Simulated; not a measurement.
# Effective band structure of Y3Al8Pd (Pd on 11 % of the Al sites, one arrangement), part 2 of 3

Wanted: the spectral function A(k,E) of Y3Al8Pd (Pd on 11 % of the Al sites, one arrangement) along the parent's path. Spin–orbit coupling is left out of the bands unless a step names it.

DFT, LDA, plane-wave PAW, default files, scalar-relativistic.

So far: The starting structure; Relaxing the atoms.

The structure was built from a prototype and need not be the compound's stable phase.

## Step 3: Effective bands

The supercell folds the bands of 6 small cells together. Projecting each state on the small cell's wave vectors undoes that and gives the initial-state part of what angle-resolved photoemission maps, without matrix elements.

Contents of input.yaml:

```yaml
crystal:
  lattice:
    - [-4.21852674, 4.21852674, 4.21852674]
    - [-4.21852674, -4.21852674, -4.21852674]
    - [0.0, -8.43705348, 4.21852674]
  atoms:
    - { symbol: "Y", position: [0.1702350089, 0.8354255119, 0.661764918] }
    - { symbol: "Y", position: [0.3343218909, 0.6629186022, 0.3390337351] }
    - { symbol: "Y", position: [0.6656642976, 0.3261863204, 0.665441746] }
    - { symbol: "Y", position: [0.4975553228, 0.4932233233, 0.0030610495] }
    - { symbol: "Y", position: [0.8337727014, 0.1680736862, 0.3316991384] }
    - { symbol: "Y", position: [-0.0016587613, 0.0110047715, -0.0013674813] }
    - { symbol: Al, position: [0.0702613922, 0.448762466, 0.8574367761] }
    - { symbol: Al, position: [0.2495748986, 0.2490866229, 0.5032139941] }
    - { symbol: Al, position: [0.5811743086, 0.9068279173, 0.8369367507] }
    - { symbol: Al, position: [0.4125687266, 0.0709058559, 0.1599193758] }
    - { symbol: Al, position: [0.7507185982, 0.748070252, 0.5110300276] }
    - { symbol: Al, position: [0.9352748215, 0.5876907976, 0.1321828038] }
    - { symbol: Al, position: [0.0034036427, 0.4958104015, 0.5061984464] }
    - { symbol: Al, position: [0.1740753747, 0.3340466868, 0.1716157985] }
    - { symbol: Al, position: [0.4979524507, 0.0010801864, 0.4951833744] }
    - { symbol: Al, position: [0.3356112112, 0.1533299028, 0.8388840185] }
    - { symbol: Al, position: [0.6534464, 0.8353196702, 0.1571692774] }
    - { symbol: Pd, position: [0.8254744638, 0.6729954601, 0.8273477399] }
    - { symbol: Al, position: [0.4347816391, 0.5905608804, 0.6735350197] }
    - { symbol: Al, position: [0.5899247603, 0.4230589164, 0.332713628] }
    - { symbol: Al, position: [0.9071935112, 0.0638454246, 0.6709118733] }
    - { symbol: Al, position: [0.7447872156, 0.2530838963, -0.0038540317] }
    - { symbol: Al, position: [0.0755241251, 0.9090443692, 0.329973855] }
    - { symbol: Pd, position: [0.2583619994, 0.7596480781, -3.18332e-05] }
kpoints:
  mp_grid: { grid: [4, 4, 4] }
scf:
  occupations: { method: fermi_dirac, width: 0.05 }
  n_extra_bands: 25
hamiltonian:
  xc: lda
  pseudopotentials: { kind: paw }
output:
  forces: true
  stress: true
  efg: { contact_densities: true }
  dos:
    projected:
      site_lists:
        "Y": [0, 1, 2, 3, 4, 5]
        Al: [6, 7, 8, 9, 10, 11, 12, 13, 14, 15, 16, 18, 19, 20, 21, 22]
        Pd: [17, 23]
    de: 0.05
    e_range: [-30, 12]
    method: { smearing: { sigma: 0.1, scheme: gaussian } }
  eigenstates:
    kpoints:
      - [0.0, 0.0, 0.0]
      - [0.08333333, -0.08333333, -0.16666667]
      - [0.16666667, -0.16666667, -0.33333333]
      - [0.25, -0.25, -0.5]
      - [0.33333333, -0.33333333, 0.33333333]
      - [0.41666667, -0.41666667, 0.16666667]
      # [... 32 more points ...]
      - [0.16666667, -0.16666667, 0.16666667]
      - [0.08333333, -0.08333333, 0.08333333]
    e_range: [-9.0, 4.0]
    unfold: { supercell_matrix: [[-1, 1, 1], [-1, -1, -1], [0, -2, 1]] }
```

Launch:

```sh
dft run input.yaml --threads 8 --pin off --max-ram 12288MiB --backend cpu --events-out ev --progress --plain --runs-dir out
```

Numbers of over 12 decimals in the logs are rounded to 6 here.

Log:

```text
[...]
Y, Pd: output.efg is read without spin–orbit coupling, which moves field gradients at and beside such atoms by some per cent and up to a factor of two; PAW files take it under magnetization.noncollinear and magnetization.spin_orbit
[...]
Crystal: 24 atoms, lattice volume = 450.437 Å³
Basis set: ecut = 420 eV, 8807 PW (Γ)
Bands: 100, of which v1, the nominal top of the filled ones, is band 75 counted from 1 (74 counted from 0)
Symmetry: 1 space group operations
[...]
k-points: 36 of 64 (time reversal used)
[...]
SCF iter   1: F=—  HF=-44380.999850 eV  |F-HF|=—  |Δ(HF+E_count)|=         —  Δρ=5.41e-3  dr2=9.95e-2  ethr=1.77e-3  ⟨swp⟩=6.3  Hψ=15183  notcnv=0  defer=145
[...]
SCF iter   7: F=-44380.975153 eV  HF=-44380.975153 eV  |F-HF|=1.66e-8  |Δ(HF+E_count)|=   3.93e-8  Δρ=1.94e-6  dr2=2.47e-8  ethr=6.67e-11  ⟨swp⟩=12.9  Hψ=16473  notcnv=0
SCF 1 converged in 7 iterations: F = -44380.975153 eV  dr2 = 2.47e-8
[...]
NSCF: frozen V_eff on 40 k-points
SCF converged after 7 iterations
Free energy (F): -44380.975153 eV
[...]
Internal energy: -44380.893725 eV  (E = F + TS)
E sigma→0 (E₀):  -44380.934439 eV
Entropy (-TS):   -0.081428 eV (-3.393 meV/atom)
Fermi energy:    9.572508 eV
[...]
--- Forces (eV/Å), atoms counted from 1 ---
  atom   1  Y     -0.00063033     0.00115580    -0.00092385
  atom   2  Y      0.00207792    -0.00016584    -0.00088281
  atom   3  Y      0.00098917    -0.00030311     0.00084009
  atom   4  Y      0.00208594     0.00206434     0.00518784
  atom   5  Y     -0.00021293    -0.00049781    -0.00283704
  atom   6  Y      0.00115954    -0.00169068    -0.00271741
  atom   7  Al     0.00208105    -0.00228897     0.00122586
  atom   8  Al     0.00012555     0.00098589    -0.00117451
  atom   9  Al     0.00055289     0.00281224    -0.00015736
  atom  10  Al     0.00112552    -0.00363118    -0.00196191
  atom  11  Al    -0.00001083    -0.00343381     0.00011227
  atom  12  Al    -0.00016811     0.00111434     0.00187145
  atom  13  Al     0.00051712     0.00083685    -0.00023796
  atom  14  Al    -0.00047408     0.00163852    -0.00387353
  atom  15  Al     0.00000230    -0.00031773    -0.00019118
  atom  16  Al     0.00031037     0.00028853     0.00038424
  atom  17  Al     0.00071617     0.00033306     0.00088160
  atom  18  Pd    -0.00117258    -0.00033056     0.00730223
  atom  19  Al    -0.00289301     0.00229547     0.00036201
  atom  20  Al     0.00207414     0.00014172    -0.00061553
  atom  21  Al     0.00202559     0.00141226    -0.00046071
  atom  22  Al     0.00044257     0.00081659     0.00004908
  atom  23  Al    -0.00378441    -0.00012257    -0.00075924
  atom  24  Pd    -0.00695655    -0.00310266    -0.00143439
  max |Σ_I F_I| component: 1.70e-5 eV/Å
--- Stress (GPa, compression-positive) ---
       -2.261671       0.095941       0.000670
        0.095941      -2.021514       0.239363
        0.000670       0.239363      -2.315640
  P = ⅓ Tr σ = -2.1996 GPa (-21.996 kbar)
--- PAW observables at the nuclei: V_zz in 10²¹ V/m², potentials from the cell's mean, atoms counted from 1 ---
  atom   1  Y  V_zz =    -1.929774   η = 0.8519   by run symmetry: allowed
            electrostatic potential = -5716.803018 V   contact ρ = 441924.153204 e/Å³
  atom   2  Y  V_zz =    -2.219784   η = 0.3694   by run symmetry: allowed
            electrostatic potential = -5716.779576 V   contact ρ = 441923.102648 e/Å³
  atom   3  Y  V_zz =    -1.896784   η = 0.2716   by run symmetry: allowed
            electrostatic potential = -5716.767688 V   contact ρ = 441923.084184 e/Å³
  atom   4  Y  V_zz =    +2.381345   η = 0.9522   by run symmetry: allowed
            electrostatic potential = -5716.770863 V   contact ρ = 441924.245545 e/Å³
  atom   5  Y  V_zz =    +0.352842   η = 0.7949   by run symmetry: allowed
            electrostatic potential = -5716.703824 V   contact ρ = 441921.917002 e/Å³
  atom   6  Y  V_zz =    +2.344668   η = 0.7932   by run symmetry: allowed
            electrostatic potential = -5716.785990 V   contact ρ = 441924.031604 e/Å³
  atom   7  Al V_zz =    +2.497704   η = 0.1554   by run symmetry: allowed
            electrostatic potential = -1232.096160 V   contact ρ = 9987.626539 e/Å³
  atom   8  Al V_zz =    +2.419504   η = 0.1809   by run symmetry: allowed
            electrostatic potential = -1232.095106 V   contact ρ = 9987.514739 e/Å³
  atom   9  Al V_zz =    +1.810035   η = 0.0735   by run symmetry: allowed
            electrostatic potential = -1232.122232 V   contact ρ = 9986.595483 e/Å³
  atom  10  Al V_zz =    +2.016264   η = 0.2237   by run symmetry: allowed
            electrostatic potential = -1232.096072 V   contact ρ = 9986.872724 e/Å³
  atom  11  Al V_zz =    +1.826854   η = 0.4211   by run symmetry: allowed
            electrostatic potential = -1232.070004 V   contact ρ = 9986.974665 e/Å³
  atom  12  Al V_zz =    +2.232914   η = 0.1323   by run symmetry: allowed
            electrostatic potential = -1231.988108 V   contact ρ = 9987.445362 e/Å³
  atom  13  Al V_zz =    +2.575343   η = 0.0414   by run symmetry: allowed
            electrostatic potential = -1232.062085 V   contact ρ = 9988.148573 e/Å³
  atom  14  Al V_zz =    +1.884171   η = 0.3955   by run symmetry: allowed
            electrostatic potential = -1232.177669 V   contact ρ = 9987.283621 e/Å³
  atom  15  Al V_zz =    +2.138780   η = 0.1240   by run symmetry: allowed
            electrostatic potential = -1232.156820 V   contact ρ = 9987.563275 e/Å³
  atom  16  Al V_zz =    +2.284759   η = 0.2037   by run symmetry: allowed
            electrostatic potential = -1232.155132 V   contact ρ = 9987.341546 e/Å³
  atom  17  Al V_zz =    +2.011999   η = 0.0273   by run symmetry: allowed
            electrostatic potential = -1232.075897 V   contact ρ = 9987.292837 e/Å³
  atom  18  Pd V_zz =    +2.711241   η = 0.2347   by run symmetry: allowed
            electrostatic potential = -7245.326215 V   contact ρ = 862111.575747 e/Å³
  atom  19  Al V_zz =    +2.150819   η = 0.1224   by run symmetry: allowed
            electrostatic potential = -1232.109803 V   contact ρ = 9987.376942 e/Å³
  atom  20  Al V_zz =    +2.601685   η = 0.3055   by run symmetry: allowed
            electrostatic potential = -1232.101673 V   contact ρ = 9987.709944 e/Å³
  atom  21  Al V_zz =    +2.191404   η = 0.1229   by run symmetry: allowed
            electrostatic potential = -1232.138701 V   contact ρ = 9987.445632 e/Å³
  atom  22  Al V_zz =    +1.553339   η = 0.6034   by run symmetry: allowed
            electrostatic potential = -1232.276557 V   contact ρ = 9987.310959 e/Å³
  atom  23  Al V_zz =    +2.558870   η = 0.1984   by run symmetry: allowed
            electrostatic potential = -1232.070762 V   contact ρ = 9987.616359 e/Å³
  atom  24  Pd V_zz =    +2.709295   η = 0.6174   by run symmetry: allowed
            electrostatic potential = -7245.352830 V   contact ρ = 862111.714940 e/Å³
--- Band table (eV; the first three rows and the last of 36) ---
  k-point 0: bands = [... 71 lower, 9.0716, 9.0852, 9.3324, 9.5727, 9.7272, 9.8965, 10.0207, 10.1892, ... 21 higher]
  k-point 1: bands = [... 71 lower, 9.2208, 9.2890, 9.5531, 9.6177, 9.6802, 9.7876, 10.1073, 10.3936, ... 21 higher]
  k-point 2: bands = [... 71 lower, 9.3446, 9.3974, 9.4971, 9.6110, 9.7619, 10.1955, 10.2206, 10.4046, ... 21 higher]
  k-point 35: bands = [... 71 lower, 8.8001, 8.9425, 9.1590, 9.2867, 9.8404, 10.2066, 10.3926, 10.4282, ... 21 higher]
```

Run time: 51 s. Hardware: 8 threads of AMD EPYC 7B13 (Zen 3), shared host; peak memory 3.3 GiB; 6.5 min of CPU time.

In the SCF lines HF is the Harris–Foulkes energy and dr2 the Hartree energy of the density residual, in eV; the loop may stop once dr2 is under the threshold and the program's other checks hold. Hψ counts applications of the Hamiltonian.

Numbers from this step:

* pressure: -2.200 GPa
* zero of energy: Fermi level
* share of occupied states in no projected shell: 0.0061 of the occupied states in the window
* DOS at the Fermi level: 10.06 states/eV/cell

A(k,E), total over k along the path and E. Zero: Fermi level.

Ten even steps from '_' (0.01 eV⁻¹) to '@' (3.51 eV⁻¹), each cell a mean:
```
::==....******==++==::--::::::::====::....--++##**::..::==++
++----==++::--====**....--==--==++....::::__..++**--::..__..
%%%%@@@@##====++++::....**%%++----____....____--++==..____==
..::------==::....::::==--..====::__________....--..______..
____::::..--..____..====______..__..________....::______....
__..::......--::------::..__..--....________......______..--
..::____....::====--....::..====--..______........______====
##++------::::....::====**##--..----......::..::::::..--==..
++==##@@%%++::......------++--....++**------==++%%++==**....
----::::----::....::....----==::....++@@@@##**==--**##::__..
::::......----::..::..::--::--==------::::==::--....::--....
------::::--======----==------==++++++====------::--++++++==
--==--::::::======----====--==++======++++--==--::++++======
::::..______::----::----::::::--==--::....::::..__......::==
__..::______..::--==--..________..--==++++--..____--==------
____....______----::..____________..::====--..____::++++==--
______..____--....__________________::....----::____..::::..
______..----::----..______________....______------..____..::
________----::____::______________::________..----..________
______::..__________..__________::______________..__________
____....____________::________....__________________________
__::::________________--..__::::____________________________
```
Columns: k along the path (Å⁻¹) from 0 to 5.63 (not evenly spaced); rows upwards: E (eV) from -8.7 to 3.47.

Peaks of A(k,E) at the labelled points: for each region the eleven nearest the zero at most, each over 6 % of that point's highest, and the highest may be left out; weight and spread sum the levels within three half widths or 0.3 eV, so near peaks share levels. Peaks of the spectral function, the first 40 of 44 rows:

| point | weight on | E (eV) | A (1/eV) | weight near the peak | rms spread of levels (eV) |
| --- | --- | --- | --- | --- | --- |
| Γ | total | -2.04 | 1.268 | 0.412 | 0.114 |
| Γ | total | -1.74 | 1.573 | 0.694 | 0.16 |
| Γ | total | -1.32 | 2.095 | 0.824 | 0.15 |
| Γ | total | -0.94 | 4.564 | 2.271 | 0.124 |
| Γ | total | -0.74 | 3.588 | 2.482 | 0.166 |
| Γ | total | 0.32 | 0.346 | 0.141 | 0.166 |
| Γ | total | 0.6 | 0.333 | 0.122 | 0.133 |
| Γ | total | 1.18 | 0.503 | 0.243 | 0.137 |
| Γ | total | 1.38 | 0.586 | 0.184 | 0.1 |
| Γ | total | 1.96 | 2.23 | 1.203 | 0.147 |
| Γ | total | 2.28 | 5.105 | 1.903 | 0.065 |
| X | total | -2.94 | 1.188 | 0.587 | 0.142 |
| X | total | -2.4 | 0.528 | 0.205 | 0.157 |
| X | total | -1.88 | 0.729 | 0.214 | 0.121 |
| X | total | -1.22 | 5.241 | 2.28 | 0.103 |
| X | total | -0.56 | 1.012 | 0.456 | 0.137 |
| X | total | -0.36 | 0.899 | 0.392 | 0.112 |
| X | total | 0.62 | 1.452 | 0.475 | 0.08 |
| X | total | 1.54 | 1.211 | 0.574 | 0.112 |
| X | total | 1.76 | 1.549 | 0.918 | 0.2 |
| X | total | 2.26 | 4.843 | 2.321 | 0.112 |
| X | total | 2.42 | 4.329 | 2.382 | 0.125 |
| M | total | -2.04 | 0.569 | 0.176 | 0.116 |
| M | total | -1.76 | 0.482 | 0.215 | 0.169 |
| M | total | -1.32 | 0.547 | 0.261 | 0.173 |
| M | total | -1.04 | 0.52 | 0.25 | 0.178 |
| M | total | -0.5 | 0.666 | 0.275 | 0.164 |
| M | total | 0 | 2.612 | 0.97 | 0.096 |
| M | total | 0.32 | 1.99 | 0.84 | 0.145 |
| M | total | 1.06 | 0.534 | 0.143 | 0.057 |
| M | total | 1.38 | 0.364 | 0.092 | 0.102 |
| M | total | 1.98 | 1.799 | 1.329 | 0.109 |
| M | total | 2.18 | 3.366 | 1.695 | 0.152 |
| R | total | -5.28 | 2.223 | 0.746 | 0.078 |
| R | total | -4.98 | 1.428 | 1.111 | 0.15 |
| R | total | -4.68 | 3.15 | 1.505 | 0.138 |
| R | total | -3.6 | 3.217 | 1.714 | 0.126 |
| R | total | -2.94 | 1.922 | 0.932 | 0.137 |
| R | total | -2.28 | 0.726 | 0.136 | 0.059 |
| R | total | -1.74 | 6.076 | 2.568 | 0.074 |

The DOS has structure finer than the step of the table below, so its rows give means over 2 eV, whole bins alone (the curve runs from -23.6 to 3.23 eV). Peaks (eV: height): total -21.7: 160, -2.9: 20.8; Al 3p -21.7: 4.21, -6.4: 2.78, -1.5: 9.64, 1.9: 5.90; Y 4d -1.0: 5.77, 1.9: 5.11; Pd 4d -3.4: 11.6, -2.9: 12.4; Al 3s -6.9: 2.69, -6.4: 2.51, -4.7: 3.88, 1.7: 2.04.

* holds the states left over by the projection beside any projected weight of its own, shared among the starred shells. DOS against E, zero at the Fermi level; means over each step; 7 of 10 lines; values in states/eV/cell:

| E (eV) | total | Al 3p | Y 4d | Pd 4d | Al 3s | Y 5s | Y 5p* |
| --- | --- | --- | --- | --- | --- | --- | --- |
| -22 | 18.0 | 0.494 | 0.0117 | 0.0143 | 0.0886 | 0.00846 | 0 |
| -20 | 0 | 0 | 0 | 0 | 0 | 0 | 0 |
| -18 | 0 | 0 | 0 | 0 | 0 | 0 | 0 |
| -16 | 0 | 0 | 0 | 0 | 0 | 0 | 0 |
| -14 | 0 | 0 | 0 | 0 | 0 | 0 | 0 |
| -12 | 0 | 0 | 0 | 0 | 0 | 0 | 0 |
| -10 | 0.00533 | 6.1e-5 | 0 | 1.6e-5 | 0.00299 | 0.00222 | 1.2e-5 |
| -8 | 2.89 | 0.888 | 0.0847 | 0.0220 | 1.33 | 0.498 | 0.0572 |
| -6 | 6.00 | 2.29 | 0.760 | 0.379 | 2.12 | 0.304 | 0.125 |
| -4 | 12.6 | 3.18 | 1.75 | 4.83 | 2.33 | 0.256 | 0.190 |
| -2 | 15.1 | 6.68 | 3.24 | 3.58 | 1.14 | 0.162 | 0.279 |
| 0 | 10.5 | 4.66 | 4.11 | 0.636 | 0.641 | 0.0834 | 0.252 |
| 2 | 12.3 | 4.48 | 4.59 | 0.235 | 1.64 | 0.445 | 0.719 |

Simulated valence spectra by photon energy, shown to 13 eV, since a deeper line would dwarf them at some energies; the 100 % can be that line's tail at the edge; this run's widths, added to any smearing of the DOS itself: Gaussian 0.3 eV, Lorentzian 0.05 eV. Intensity against binding energy, zero at the Fermi level; values in % of the maximum within 13 eV:

| binding energy (eV) | 21.2 eV | 150 eV | 1486.7 eV | 2150 eV | 5414.7 eV |
| --- | --- | --- | --- | --- | --- |
| -1.0 | 0.407 | 0.425 | 0.194 | 0.192 | 0.200 |
| -0.5 | 0.953 | 0.949 | 0.387 | 0.378 | 0.381 |
| 0.0 | 27.1 | 24.8 | 8.61 | 8.23 | 7.87 |
| 0.5 | 59.4 | 57.1 | 20.3 | 19.5 | 18.6 |
| 1.0 | 68.2 | 72.2 | 23.8 | 22.8 | 22.0 |
| 1.5 | 57.5 | 67.0 | 22.8 | 22.1 | 22.1 |
| 2.0 | 44.3 | 54.5 | 25.4 | 25.2 | 26.4 |
| 2.5 | 58.7 | 64.9 | 49.9 | 49.9 | 50.9 |
| 3.0 | 98.7 | 98.8 | 98.7 | 98.7 | 98.8 |
| 3.5 | 85.5 | 87.8 | 85.1 | 85.3 | 86.5 |
| 4.0 | 37.7 | 45.1 | 30.9 | 31.3 | 34.5 |
| 4.5 | 32.5 | 45.0 | 24.9 | 25.7 | 31.0 |
| 5.0 | 27.1 | 42.9 | 22.2 | 23.2 | 29.7 |
| 5.5 | 14.6 | 25.7 | 11.3 | 12.0 | 16.5 |
| 6.0 | 10.7 | 21.2 | 7.18 | 7.78 | 11.8 |
| 6.5 | 9.24 | 20.6 | 6.55 | 7.18 | 11.1 |
| 7.0 | 5.98 | 21.5 | 6.74 | 7.71 | 13.4 |
| 7.5 | 2.76 | 13.5 | 4.40 | 5.19 | 9.83 |
| 8.0 | 1.63 | 10.9 | 3.82 | 4.65 | 9.53 |
| 8.5 | 0.698 | 5.93 | 2.34 | 2.91 | 6.32 |
| 9.0 | 0.185 | 1.18 | 0.523 | 0.648 | 1.39 |
| 9.5 | 0.0775 | 0.185 | 0.1000 | 0.114 | 0.188 |
| 10.0 | 0.0617 | 0.131 | 0.0780 | 0.0884 | 0.141 |
| 10.5 | 0.0514 | 0.106 | 0.0683 | 0.0779 | 0.124 |
| 11.0 | 0.0439 | 0.0911 | 0.0629 | 0.0724 | 0.117 |
| 11.5 | - | 0.0817 | 0.0600 | 0.0699 | 0.115 |
| 12.0 | - | 0.0756 | 0.0588 | 0.0693 | 0.117 |
| 12.5 | - | 0.0718 | 0.0589 | 0.0703 | 0.121 |

Maxima picked by a test of local sharpness, so broad peaks and shoulders can be missing; peaks within 0.45 eV of a curve's cut are left out. Valence peaks, by row:

| photon energy (eV) | binding energy (eV) | height (% of the maximum within 13 eV) | main shell | its share (%) |
| --- | --- | --- | --- | --- |
| 21.2 | 6.25 | 12.4 | Y 4d | 78.84 |
| 21.2 | 4.65 | 33.83 | Y 4d | 57.07 |
| 21.2 | 3.3 | 94.48 | Pd 4d | 75.96 |
| 21.2 | 2.95 | 100 | Pd 4d | 75.46 |
| 21.2 | 1.05 | 68.46 | Y 4d | 85.87 |
| 150 | 21.7 | 696.3 | Y 4p | 98.61 |
| 150 | 7.85 | 11.77 | Al 3s | 60.25 |
| 150 | 6.9 | 22.15 | Al 3s | 51.11 |
| 150 | 6.25 | 24.82 | Al 3s | 39.35 |
| 150 | 4.7 | 48.2 | Al 3s | 33.14 |
| 150 | 3.3 | 95.19 | Pd 4d | 66.05 |
| 150 | 2.95 | 100 | Pd 4d | 66.11 |
| 150 | 1.05 | 72.93 | Y 4d | 48.65 |
| 1487 | 21.7 | 861.3 | Y 4p | 99.78 |
| 1487 | 6.9 | 6.933 | Al 3s | 63.21 |
| 1487 | 6.25 | 8.041 | Al 3s | 47.01 |
| 1487 | 4.65 | 26.03 | Pd 4d | 58.61 |
| 1487 | 3.3 | 95.34 | Pd 4d | 91.45 |
| 1487 | 2.95 | 100 | Pd 4d | 91.68 |
| 1487 | 1.05 | 23.97 | Y 4d | 46.63 |
| 2150 | 21.7 | 1119 | Y 4p | 99.82 |
| 2150 | 7.9 | 4.887 | Al 3s | 67.83 |
| 2150 | 6.9 | 7.873 | Al 3s | 67.19 |
| 2150 | 6.25 | 8.71 | Al 3s | 52.39 |
| 2150 | 4.65 | 26.99 | Pd 4d | 56.43 |
| 2150 | 3.3 | 95.47 | Pd 4d | 91.17 |
| 2150 | 2.95 | 100 | Pd 4d | 91.53 |
| 2150 | 1.05 | 22.99 | Y 4d | 43.87 |
| 5415 | 21.7 | 2228 | Y 4p | 99.87 |
| 5415 | 7.9 | 9.906 | Al 3s | 62.22 |
| 5415 | 6.95 | 13.46 | Al 3s | 73.14 |
| 5415 | 6.25 | 13.07 | Al 3s | 64.88 |
| 5415 | 4.7 | 33.27 | Pd 4d | 44.02 |
| 5415 | 3.3 | 96.19 | Pd 4d | 87.83 |
| 5415 | 2.95 | 100 | Pd 4d | 88.83 |

(Part 2 of 3 ends here.)

[Logs are printed without paths, hosts, clocks, repeated set-up lines and the standing remarks that a program may print on its own settings, such as how far it seeks lower states.]

[Hosts, paths, dates, database ids (printed as entryN), source tags and the programs' standing remarks are cut or masked in the printed files.]

[Maps of the electrostatic potential energy from the program leave out the sawtooth potential of an applied field or a dipole correction, so their vacuum need not be flat; work functions include it.]
